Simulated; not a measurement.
# C(111) with OH on 75 % of the top atoms and H on the rest: bands and core levels

What would XPS and angle-resolved spectra of C(111) with OH on 75 % of the top atoms and H on the rest look like?

Calculated with an electronic-structure code; DFT, PBE, plane-wave PAW, scalar-relativistic; PAW set soft_1.

This is a report of a sequence of runs, with most program output left out.

**1. The starting structure**

The cell holds 35 atoms: 8 H, 3 O and 24 C. Cell: a = 5.044 Å, b = 5.044 Å, c = 21.514 Å, α = 90.0°, β = 90.0°, γ = 60.0°. It derives from C. How the cell was made: terminated face; group: OH; share of top atoms: 0.75; rest: H; oxygen in back bonds: 0; lower face: H. Regions: ad, 7 atoms (3 O and 4 H); L1, 4 atoms (4 C); L2, 4 atoms (4 C); L3, 4 atoms (4 C); mid, 4 atoms (4 C); rest, 12 atoms (8 C and 4 H). Vacuum lies along c.

**2. Relaxing the atoms**

Levels and vacuum steps follow bond lengths, so the atoms are relaxed first. 12 atoms are held to stand for the bulk. A dipole correction cancels the field between unlike faces.

input.yaml reads:

```yaml
crystal:
  lattice:
    - [5.044499777, 0.0, 0.0]
    - [2.5222498885, 4.3686649563, 0.0]
    - [0.0, 0.0, 21.5136689229]
  atoms:
    - { symbol: H, position: [0.174447426, 0.0, 0.674625466] }
    - { symbol: H, position: [0.674447426, 0.0, 0.674625466] }
    - { symbol: H, position: [0.174447426, 0.5, 0.674625466] }
    - { symbol: O, position: [0.0, 0.0, 0.656032636] }
    - { symbol: O, position: [0.5, 0.0, 0.656032636] }
    - { symbol: O, position: [0.0, 0.5, 0.656032636] }
    - { symbol: H, position: [0.5, 0.5, 0.639763909] }
    - { symbol: C, position: [0.0, 0.0, 0.592352191] }
[... 23 atom lines left out ...]
    - { symbol: H, position: [0.0, 0.0, 0.325374534] }
    - { symbol: H, position: [0.5, 0.0, 0.325374534] }
    - { symbol: H, position: [0.0, 0.5, 0.325374534] }
    - { symbol: H, position: [0.5, 0.5, 0.325374534] }
kpoints:
  mp_grid: { grid: [6, 6, 1] }
scf:
  occupations: { method: fermi_dirac, width: 0.02 }
  n_extra_bands: 25
hamiltonian:
  xc: pbe
  pseudopotentials: { kind: paw, paw: { folder: soft_1 } }
output:
  forces: true
  write_potential: true
  volumetric_format: []
efield:
  axis: 3
  dipole_correction: true
relax:
  f_tol: 0.03
  max_steps: 70
  constraints: [{ sites: [23, 24, 25, 26, 27, 28, 29, 30, 31, 32, 33, 34] }]
```

Run with:

```sh
> dft run input.yaml --threads 4 --pin off --max-ram 11264MiB --backend cpu --events-out ev --progress --plain --runs-dir out
```

It took 3.2 min on 4 threads of Arm Neoverse V1, shared host; peak memory 1.4 GiB.

Relaxation path:

```csv
step,energy less that of the first step (eV),largest force component (eV/Å)
1,0.0000,3.5459
2,-0.3686,1.1371
3,-0.4946,0.6201
4,-0.5406,0.3468
5,-0.5646,0.6865
6,-0.6054,0.5505
7,-0.6406,0.0631
8,-0.6406,0.0633
9,-0.6413,0.0075
```

The atoms that moved most (Å):

```csv
atom,dx,dy,dz,length
H3,-0.300,0.617,-0.012,0.686
H1,-0.130,0.444,-0.005,0.463
H2,-0.051,0.182,-0.015,0.190
O4,-0.060,-0.036,0.073,0.101
O6,-0.066,-0.047,0.058,0.099
O5,-0.072,-0.033,0.058,0.098
H7,0.020,0.012,0.057,0.062
C11,-0.003,-0.002,-0.017,0.018
```

Numbers from this step:

| Property | Result |
| --- | --- |
| free energy | -7847.9990 eV |
| Fermi energy | 3.072 eV |
| symmetry operations | 1 |
| gap on the k-mesh | 2.361 eV |
| ionisation potential, upper face | 4.567 eV |
| upper vacuum level less the lowest empty level (Kohn–Sham affinity) | 2.206 eV |
| ionisation potential, lower face | 3.163 eV |

The relaxation ends 18 meV an atom lower, with a largest force component of 0.0075 eV/Å on the free atoms.

**3. Bands by layer**

The main run: bands along the zone's path, each state's share in the top and middle regions, the DOS and the planar potential. The cell holds 4 small cells, so the bands are unfolded.

input.yaml reads:

```yaml
crystal:
  lattice:
    - [5.044499777, 0.0, 0.0]
    - [2.5222498885, 4.3686649563, 0.0]
    - [0.0, 0.0, 21.5136689229]
  atoms:
    - { symbol: H, position: [0.0977281919, 0.1017401382, 0.6744137509] }
    - { symbol: H, position: [0.6435226305, 0.0417522593, 0.6739451603] }
    - { symbol: H, position: [0.0443321558, 0.6411630172, 0.6740521973] }
    - { symbol: O, position: [-0.0078991199, -0.0081509749, 0.6594027125] }
    - { symbol: O, position: [0.489608228, -0.0076639173, 0.6587144197] }
    - { symbol: O, position: [-0.0076988431, 0.4893218669, 0.658714707] }
    - { symbol: H, position: [0.502671249, 0.5027773676, 0.6424186089] }
    - { symbol: C, position: [-0.0006086734, -0.0006984791, 0.5922108925] }
[... 23 atom lines left out ...]
    - { symbol: H, position: [0.0, 0.0, 0.325374534] }
    - { symbol: H, position: [0.5, 0.0, 0.325374534] }
    - { symbol: H, position: [0.0, 0.5, 0.325374534] }
    - { symbol: H, position: [0.5, 0.5, 0.325374534] }
kpoints:
  mp_grid: { grid: [6, 6, 1] }
scf:
  occupations: { method: fermi_dirac, width: 0.02 }
  n_extra_bands: 25
hamiltonian:
  xc: pbe
  pseudopotentials: { kind: paw, paw: { folder: soft_1 } }
output:
  forces: true
  write_potential: true
  volumetric_format: []
  dos:
    projected:
      site_lists:
        adsorbate: [3, 0, 4, 1, 5, 2, 6]
        layer_1: [7, 8, 9, 10]
        layer_2: [11, 12, 13, 14]
        layer_3: [15, 16, 17, 18]
        middle: [19, 20, 21, 22]
        other_layers: [23, 24, 25, 26, 27, 28, 29, 30, 31, 32, 33, 34]
    de: 0.05
    e_range: [-30, 12]
    method: { smearing: { sigma: 0.12, scheme: gaussian } }
  eigenstates:
    kpoints:
      - [0.33333333, -0.33333333, 0.0]
      - [0.25, -0.375, 0.0]
      - [0.16666667, -0.41666667, 0.0]
      - [0.08333333, -0.45833333, 0.0]
      - [0.0, 0.5, 0.0]
      - [-0.08333333, 0.45833333, 0.0]
      # [... 29 more points ...]
      - [0.25, 0.5, 0.0]
      - [0.29166667, -0.41666667, 0.0]
    e_range: [-8.0, 6.0]
    unfold:
      supercell_matrix: [[2, 0, 0], [0, 2, 0], [0, 0, 1]]
      layers:
        axis: 3
        edges: [0.139446, 0.429003, 0.429103, 0.571467, 0.571567, 0.86034]
efield:
  axis: 3
  dipole_correction: true
```

Wall time 2.5 min (4 threads); peak memory 2 GiB; 9.7 min of CPU time.

This step gave:

| Item | Value |
| --- | --- |
| zero of energy | valence-band maximum |
| share of occupied states in no projected shell | 0.0041 of the occupied states in the window |

A(k,E), total over k along the path and E. Zero: valence-band maximum.

Ten even steps from '0' (0.01 eV⁻¹) to '9' (2.77 eV⁻¹), each cell a mean:
```
653225777788888557663322332356
123322566766876543654654443321
000132253356776558534345631000
000003125511221364334443100000
000000321476457621331000000000
000000032113542114200000000000
000000002421112330000000000000
000000000024443100000000000000
000000000000000000000000000000
000000000000000000000000000000
000000000000100000000000000000
000000000024552000000000000000
000000012246665420000000000000
000011211466776443110000000000
011221134588888854332111110000
111112335879998676542222211111
111133246675236754566433222211
111321365652224675344666642111
224323756632112557544433465422
554347676421111355665555435566
864465545321111145446665543468
344454353111111123332356666443
```
Columns: k along the path (Å⁻¹) from 0 to 3.93; rows upwards: E (eV) from -6.52 to 6.88.

A(k,E), top over k along the path and E. Zero: valence-band maximum.

Values in eV⁻¹, 12 rows by 16 columns, each cell a mean:
```
0.20 0.14 0.25 0.52 0.51 0.52 0.56 0.52 0.39 0.44 0.54 0.32 0.29 0.27 0.20 0.22
0.07 0.09 0.11 0.31 0.44 0.31 0.41 0.38 0.40 0.58 0.25 0.23 0.28 0.16 0.05 0.06
0.01 0.01 0.01 0.03 0.25 0.57 0.55 0.57 0.49 0.14 0.10 0.09 0.06 0.04 0.02 0.01
0.00 0.00 0.01 0.01 0.02 0.06 0.13 0.10 0.04 0.02 0.01 0.01 0.01 0.01 0.00 0.00
0.00 0.00 0.01 0.01 0.01 0.02 0.03 0.03 0.02 0.01 0.01 0.01 0.01 0.01 0.00 0.00
0.01 0.01 0.01 0.01 0.02 0.04 0.09 0.06 0.02 0.01 0.01 0.01 0.01 0.01 0.01 0.01
0.01 0.02 0.02 0.07 0.27 0.42 0.56 0.53 0.25 0.04 0.03 0.03 0.04 0.03 0.03 0.02
0.10 0.22 0.32 0.33 0.29 0.44 0.52 0.51 0.51 0.49 0.34 0.23 0.19 0.15 0.07 0.07
0.38 0.30 0.27 0.35 0.47 0.63 0.64 0.61 0.53 0.45 0.40 0.38 0.38 0.39 0.38 0.39
0.23 0.26 0.28 0.37 0.55 0.51 0.46 0.53 0.56 0.47 0.43 0.37 0.35 0.34 0.33 0.26
0.44 0.39 0.41 0.55 0.55 0.44 0.26 0.29 0.53 0.56 0.57 0.57 0.57 0.48 0.48 0.45
0.40 0.37 0.44 0.43 0.38 0.19 0.19 0.19 0.25 0.36 0.37 0.49 0.54 0.53 0.35 0.39
```
Columns: k along the path (Å⁻¹) from 0 to 3.93; rows upwards: E (eV) from -6.52 to 6.88.

A(k,E), middle over k along the path and E. Zero: valence-band maximum.

Ten even steps from '_' (0.00 eV⁻¹) to '@' (1.41 eV⁻¹), each cell a mean:
```
----......::==++==++**##++****--::::::........__..--..::----
........____..::--====++****--::........::----::----::::....
__________________......::::::::--::::::::..--++++::________
__________________________________..::..--====--..__________
______________________________________....__________________
____________________________________________________________
____________________________________________________________
____________________________________________________________
____________________________________________________________
____________________________________________________________
____________________________________________________________
____________________..--==--::______________________________
________________....--++++++==--..__________________________
________________..--==------==----::..______________________
____________..--====++**##**++++==--::....__________________
__________..::::==**++%%@@@@##++======--..........__________
______..::::..--====**==..--****==::--++++--::::......______
____..::::..::========..__..--==++--::::--==++++++--..______
....--::..::++====++..______..----**==::::....::::==--::....
====--::--++======--..______..::----++++--::::::....----====
**++----======--==::........__..==::----++++==--::::..--==**
::::------::::==--______________..::::::..::====++--------::
```
Columns: k along the path (Å⁻¹) from 0 to 3.93; rows upwards: E (eV) from -6.52 to 6.88.

A(k,E), bottom over k along the path and E. Zero: valence-band maximum.

Ten even steps from '0' (0.00 eV⁻¹) to '9' (1.03 eV⁻¹), each cell a mean:
```
874323555555555345442322322478
124741233444544332445875445421
000174022134443224337446531000
000017302211110132255321000000
000001840132223211761000000000
000000176101111139400000000000
000000005952113881000000000000
000000000169997300000000000000
000000000001110000000000000000
000000000000000000000000000000
000000000000000000000000000000
000000000001321000000000000000
000000000036763200000000000000
000000001367897321000000000000
000000124599889853100000000000
000001235876567666531000000000
000022146552113654565322100000
000221264520001353335667631000
013212745400000235334333454310
554337565211111244434444335565
974355443111111134323433442369
233464342101111112321344566542
```
Columns: k along the path (Å⁻¹) from 0 to 3.93; rows upwards: E (eV) from -6.52 to 6.88.

Peaks of A(k,E) at the labelled points: for each region the eleven nearest the zero at most, each over 6 % of that point's highest, less those above the energy where the solved bands run out; weight and spread sum the levels within three half widths or 0.3 eV, so near peaks share levels. Peaks of the spectral function, the first 40 of 115 rows:

```csv
point,weight on,E (eV),A (1/eV),weight near the peak,rms spread of levels (eV)
K,total,-5.7,2.863,2.749,0.252
K,total,-5.4,3.183,2.723,0.22
K,total,-4.68,0.828,0.967,0.296
K,total,-3.92,0.424,0.207,0.197
K,total,-3.42,0.3,0.073,0
K,total,-2.94,0.589,0.479,0.187
K,total,-2.56,0.6,0.635,0.279
K,total,6.68,2.979,1.523,0.066
K,top,-5.72,0.595,0.546,0.262
K,top,-5.4,0.489,0.532,0.262
K,top,-5.1,0.602,0.486,0.271
K,top,-4.64,0.428,0.296,0.191
K,top,-3.9,0.292,0.153,0.189
K,top,-3.42,0.229,0.063,0
K,top,-2.94,0.495,0.419,0.186
K,top,-2.56,0.514,0.557,0.279
K,top,-2.24,0.363,0.278,0.157
K,top,-1.22,0.106,0.04,0
K,top,5.5,0.12,0.103,0.179
K,middle,-5.68,1.127,1.039,0.249
K,middle,-5.42,1.139,1.013,0.218
K,middle,-3.92,0.097,0.048,0.213
K,middle,-2.96,0.079,0.055,0.188
K,middle,6.08,0.168,0.081,0.143
K,middle,6.7,0.933,0.485,0.07
K,bottom,-5.7,1.148,1.153,0.214
K,bottom,-5.4,1.556,1.177,0.197
K,bottom,6.66,1.658,0.808,0.04
Γ,total,-4.32,0.633,0.501,0.238
Γ,total,-3.9,0.816,0.774,0.33
Γ,total,-3.46,0.836,0.554,0.207
Γ,total,-2.7,2.712,1.859,0.158
Γ,total,-2.16,4.221,2.591,0.125
Γ,total,-1.4,2.853,1.364,0.077
Γ,total,-0.88,2.238,1.77,0.221
Γ,total,-0.44,2.56,2.558,0.343
Γ,total,0,2.034,1.769,0.214
Γ,total,2.36,2.205,0.997,0
Γ,total,3.88,3.056,1.851,0.088
Γ,top,-5,0.224,0.214,0.291
```

The DOS has structure finer than the step of the table below, so its rows give means over 1 eV, whole bins alone (the curve runs from -24.5 to 7.46 eV). Peaks (eV: height): total -5.4: 14.3, 5.9: 12.5, 6.2: 13.1, 7.0: 16.1; C 2p -6.6: 9.49, -6.2: 9.43, -5.4: 11.2, -4.6: 9.96; O 2p -8.9: 2.10, -4.3: 2.27, -2.5: 2.35, -1.9: 2.46; C 2s -15.8: 3.18, -14.9: 4.75, -13.9: 3.24, -10.6: 3.00; H 1s 4.4: 1.54, 5.3: 1.17, 5.9: 1.09, 7.0: 1.17.

The DOS by E, zero at the valence-band maximum; means over each step; values in states/eV/cell:

```csv
E (eV),total,C 2p,O 2p,C 2s,H 1s,O 2s
-24,0,0,0,0,0,0
-23,0.629,0.0652,0.0187,0.141,0.0979,0.302
-22,1.97,0.255,0.0655,0.330,0.255,1.05
-21,3.76,0.465,0.118,0.699,0.299,2.16
-20,1.35,0.380,0.00197,0.882,0.0269,0.0440
-19,2.03,0.685,0.00561,1.21,0.0515,0.0647
-18,2.52,0.932,0.00949,1.42,0.0658,0.0756
-17,2.80,1.05,0.0175,1.57,0.0749,0.0747
-16,4.44,1.64,0.0424,2.50,0.122,0.110
-15,4.69,1.83,0.0563,2.58,0.119,0.0835
-14,3.24,1.34,0.0608,1.66,0.108,0.0540
-13,3.16,1.58,0.110,1.28,0.138,0.0421
-12,5.15,3.10,0.249,1.49,0.214,0.0475
-11,7.37,4.31,0.522,2.04,0.378,0.0609
-10,3.45,1.99,0.409,0.821,0.192,0.0178
-9,7.41,4.37,1.41,0.922,0.607,0.0426
-8,8.00,5.82,0.736,0.830,0.503,0.0647
-7,8.92,6.66,0.980,0.640,0.481,0.115
-6,10.7,8.17,1.20,0.584,0.615,0.110
-5,12.4,9.16,1.78,0.485,0.814,0.140
-4,9.83,7.40,1.64,0.266,0.363,0.117
-3,8.99,6.39,2.02,0.194,0.287,0.0478
-2,6.21,3.86,1.93,0.110,0.237,0.0304
-1,2.27,1.29,0.904,0.0351,0.0123,0.00677
0,0.654,0.307,0.338,0.00343,6.0e-4,4.7e-4
1,0,0,0,0,0,0
2,0.181,0.0226,4.4e-4,0.00666,0.0370,3.1e-4
3,1.18,0.148,0.00115,0.0659,0.264,6.8e-4
4,3.16,0.459,0.0271,0.240,0.631,0.0954
5,6.08,1.61,0.120,0.922,0.663,0.123
6,10.5,3.81,0.254,1.57,0.740,0.140
```

Simulated valence spectra by photon energy, shown to 13 eV, since a deeper line would dwarf them at some energies; the 100 % can be that line's tail at the edge; this run's widths, added to any smearing of the DOS itself: Gaussian 0.6 eV, Lorentzian 0.05 eV plus 0.08 an eV of depth. Intensity against binding energy, zero at the valence-band maximum; values in % of the maximum within 13 eV:

```csv
binding energy (eV),21.2 eV,40.8 eV,1253.6 eV,1486.7 eV,8047.8 eV
-1,1.61,1.95,2.44,2.38,2.10
0,9.12,13.2,7.81,7.12,3.74
1,26.9,36.8,20.9,19.0,9.46
2,62.1,78.2,45.2,41.3,21.9
3,81.1,90.5,55.6,51.4,30.5
4,88.4,90.9,69.3,65.6,48.0
5,99.8,99.8,83.7,79.9,62.1
6,88.3,84.5,78.1,75.2,61.8
7,73.1,70.3,76.6,74.4,64.6
8,63.1,61.9,74.4,72.6,64.2
9,54.0,60.4,76.5,74.6,65.5
10,32.3,38.2,71.7,71.1,68.0
11,24.8,40.1,98.4,98.3,97.7
12,-,32.1,91.7,91.9,92.9
```

Maxima picked by a test of local sharpness, so broad peaks and shoulders can be missing; peaks within 0.45 eV of a curve's cut are left out. Valence peaks, by row:

```csv
photon energy (eV),binding energy (eV),height (% of the maximum within 13 eV),main shell,its share (%)
21.2,5.12,100,C 2p,74.29
40.8,21.02,14.84,O 2s,43.93
40.8,14.97,21.38,C 2p,46.48
40.8,10.92,40.19,C 2p,51.34
40.8,8.67,64.21,C 2p,46.41
40.8,4.87,100,C 2p,50.03
40.8,2.82,90.78,O 2p,58.36
1254,21.07,195.4,O 2s,83.85
1254,15.22,121,C 2s,82.35
1254,11.32,100,C 2s,78.6
1254,8.77,78.09,C 2s,60.44
1254,6.52,79.75,C 2s,42.45
1254,5.02,83.75,C 2s,30.07
1487,21.07,199.6,O 2s,84.11
1487,15.22,122.5,C 2s,82.6
1487,11.32,100,C 2s,79.78
1487,8.77,76.1,C 2s,62.94
1487,6.52,77.16,C 2s,44.54
1487,5.07,79.92,C 2s,32.51
8048,21.07,231.4,O 2s,86.14
8048,15.27,130,C 2s,82.64
8048,11.37,100,C 2s,84.77
8048,8.77,66.36,C 2s,76.65
8048,7.67,64.76,C 2s,65.85
8048,6.67,65.65,C 2s,56.35
8048,5.22,62.43,C 2s,46.13
```

The planar mean, electrostatic potential oscillates, so the rows of the table below give means over windows of 1 Å about each position, cut where the curve ends. Its maxima inside the range that stand out by 2 % of the span (Å: eV): 7.3: -0.635, 9.4: -1.52, 11.5: -1.61, 13.4: -1.23, 17.9: 4.57. Its minima: 7.0: -1.41, 8.4: -19.5, 10.5: -19.6, 12.5: -19.6, 14.2: -6.31.

From the valence-band maximum. Planar mean, electrostatic potential against z; means over each step:

```csv
z (Å),"planar mean, electrostatic potential (eV)"
0,3.70
1,3.27
2,3.16
3,3.16
4,3.16
5,3.14
6,2.76
7,-0.502
8,-12.9
9,-8.73
10,-12.3
11,-9.83
12,-11.2
13,-10.7
14,-4.66
15,1.62
16,4.51
17,4.56
18,4.57
19,4.57
20,4.56
21,4.24
```

The intensity has structure finer than the step of the table below, so its rows give means over 1 eV, whole bins alone (the curve runs from -24.5 to 1.46 eV). Peaks (eV: height): O K -8.8: 53.9, -2.6: 99.9; O K, E along x -4.3: 112; O K, E along y -2.6: 171; O K, E along z -8.7: 82.2, -5.2: 87.7; C K -5.3: 99.9.

Shapes are the site's partial DOS without matrix elements, which overweights lines from ligand s bands. Intensity against emission energy less the core level's binding energy, zero at the valence-band maximum; means over each step; 7 of 8 lines; values in % of the unpolarised maximum:

```csv
emission energy less the core level's binding energy (eV),O K,"O K, E along x","O K, E along y","O K, E along z",C K,"C K, E along x","C K, E along y"
-24,0.785,0.739,0.410,1.21,1.19,0.974,0.974
-23,1.52,1.42,0.732,2.42,2.06,1.54,1.54
-22,2.49,2.44,1.20,3.84,3.34,2.46,2.43
-21,2.84,2.92,1.40,4.22,4.68,3.56,3.54
-20,1.86,1.90,0.945,2.73,5.80,5.17,5.16
-19,1.35,1.30,0.705,2.04,7.96,7.67,7.65
-18,1.44,1.28,0.728,2.32,10.7,10.8,10.8
-17,1.92,1.54,0.889,3.34,13.4,14.0,13.9
-16,2.74,2.07,1.20,4.97,16.5,17.5,17.4
-15,3.66,2.80,1.64,6.55,18.3,20.1,19.9
-14,4.93,3.96,2.26,8.58,18.5,20.9,20.5
-13,7.60,6.72,3.71,12.4,22.0,25.5,24.8
-12,13.4,11.6,6.33,22.4,32.6,34.1,34.1
-11,21.1,18.8,10.1,34.3,38.8,36.3,36.7
-10,28.4,30.5,16.2,38.4,33.8,33.5,34.0
-9,49.1,48.7,26.1,72.5,47.8,44.9,45.6
-8,42.9,42.1,25.9,60.5,63.3,60.5,61.0
-7,47.8,48.1,33.3,61.9,76.0,73.3,72.8
-6,59.9,58.6,45.9,75.3,91.2,89.4,89.7
-5,80.1,89.6,71.9,78.9,97.2,95.6,95.2
-4,80.8,104,97.7,41.2,86.9,87.9,89.0
-3,91.9,101,150,25.5,73.4,74.2,73.2
-2,90.0,95.4,155,19.6,47.3,49.2,47.5
-1,50.2,46.8,98.7,5.13,19.5,25.7,24.9
0,20.5,17.4,42.2,1.96,6.28,6.93,9.26
```

(Part 1 of 2 ends here.)

[Logs are printed without paths, hosts, clocks, repeated set-up lines and the standing remarks that a program may print on its own settings, such as how far it seeks lower states.]

[Hosts, paths, dates, database ids (printed as entryN), source tags and the programs' standing remarks are cut or masked in the printed files.]

[Maps of the electrostatic potential energy from the program leave out the sawtooth potential of an applied field or a dipole correction, so their vacuum need not be flat; work functions include it.]
